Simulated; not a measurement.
Entries from a set of simulations; values are calculated unless marked as measured.

```
! title: Simulated STM of 1T-TiS2, 3 layers, AA
! method: plane-wave DFT, r2SCAN-D4, built-in PAW; Tersoff-Hamann images (and 1 further level or step)
! program: unnamed code
! settings of one run: cutoff 500 eV, 24×24×1 k-mesh, Fermi-Dirac occupations, smearing width 0.05 eV, surface 1T-TiS2, 3 layers, AA, biases (-1.2, -2, -2.8, 1.2, 2, 2.8) V, heights (2.5, 4) Å
! cost: 4 runs, 10 min in all on 4 threads of Arm Neoverse N1, shared host (the runs of this entry)
! notes: The program’s warnings: published levels not confirmed and xc potential rough in thin density.
! filled states, sample bias -1.2 V, setpoint the mean density at 2.5 Å: corrugation 0.54 Å, highest over S
! filled states, sample bias -1.2 V, setpoint the mean density at 4 Å: corrugation 0.13 Å, highest over S
! filled states, sample bias -2 V, setpoint the mean density at 2.5 Å: corrugation 0.68 Å, highest over S
! filled states, sample bias -2 V, setpoint the mean density at 4 Å: corrugation 0.19 Å, highest over S
! filled states, sample bias -2.8 V, setpoint the mean density at 2.5 Å: corrugation 0.71 Å, highest over S
! filled states, sample bias -2.8 V, setpoint the mean density at 4 Å: corrugation 0.22 Å, highest over S
! empty states, sample bias +1.2 V, setpoint the mean density at 2.5 Å: corrugation 0.98 Å, highest over S
! empty states, sample bias +1.2 V, setpoint the mean density at 4 Å: corrugation 0.34 Å, highest over S
! empty states, sample bias +2 V, setpoint the mean density at 2.5 Å: corrugation 0.56 Å, highest over S
! empty states, sample bias +2 V, setpoint the mean density at 4 Å: corrugation 0.14 Å, highest over S
! empty states, sample bias +2.8 V, setpoint the mean density at 2.5 Å: corrugation 0.51 Å, highest over S
! empty states, sample bias +2.8 V, setpoint the mean density at 4 Å: corrugation 0.12 Å, highest over S
CELL_PARAMETERS angstrom
3.41403 0.00000 0.00000
-1.70702 2.95664 0.00000
0.00000 0.00000 31.40950
ATOMIC_POSITIONS crystal
S 0.66667 0.33333 0.27062
Ti 0.00000 0.00000 0.31534
S 0.33333 0.66667 0.35997
S 0.66667 0.33333 0.45535
Ti 0.00000 0.00000 0.50000
S 0.33333 0.66667 0.54465
S 0.66667 0.33333 0.64003
Ti 0.00000 0.00000 0.68466
S 0.33333 0.66667 0.72938
```

[Logs are printed without paths, hosts, clocks, repeated set-up lines and the standing remarks that a program may print on its own settings, such as how far it seeks lower states.]

[Hosts, paths, dates, database ids (printed as entryN), source tags and the programs' standing remarks are cut or masked in the printed files.]
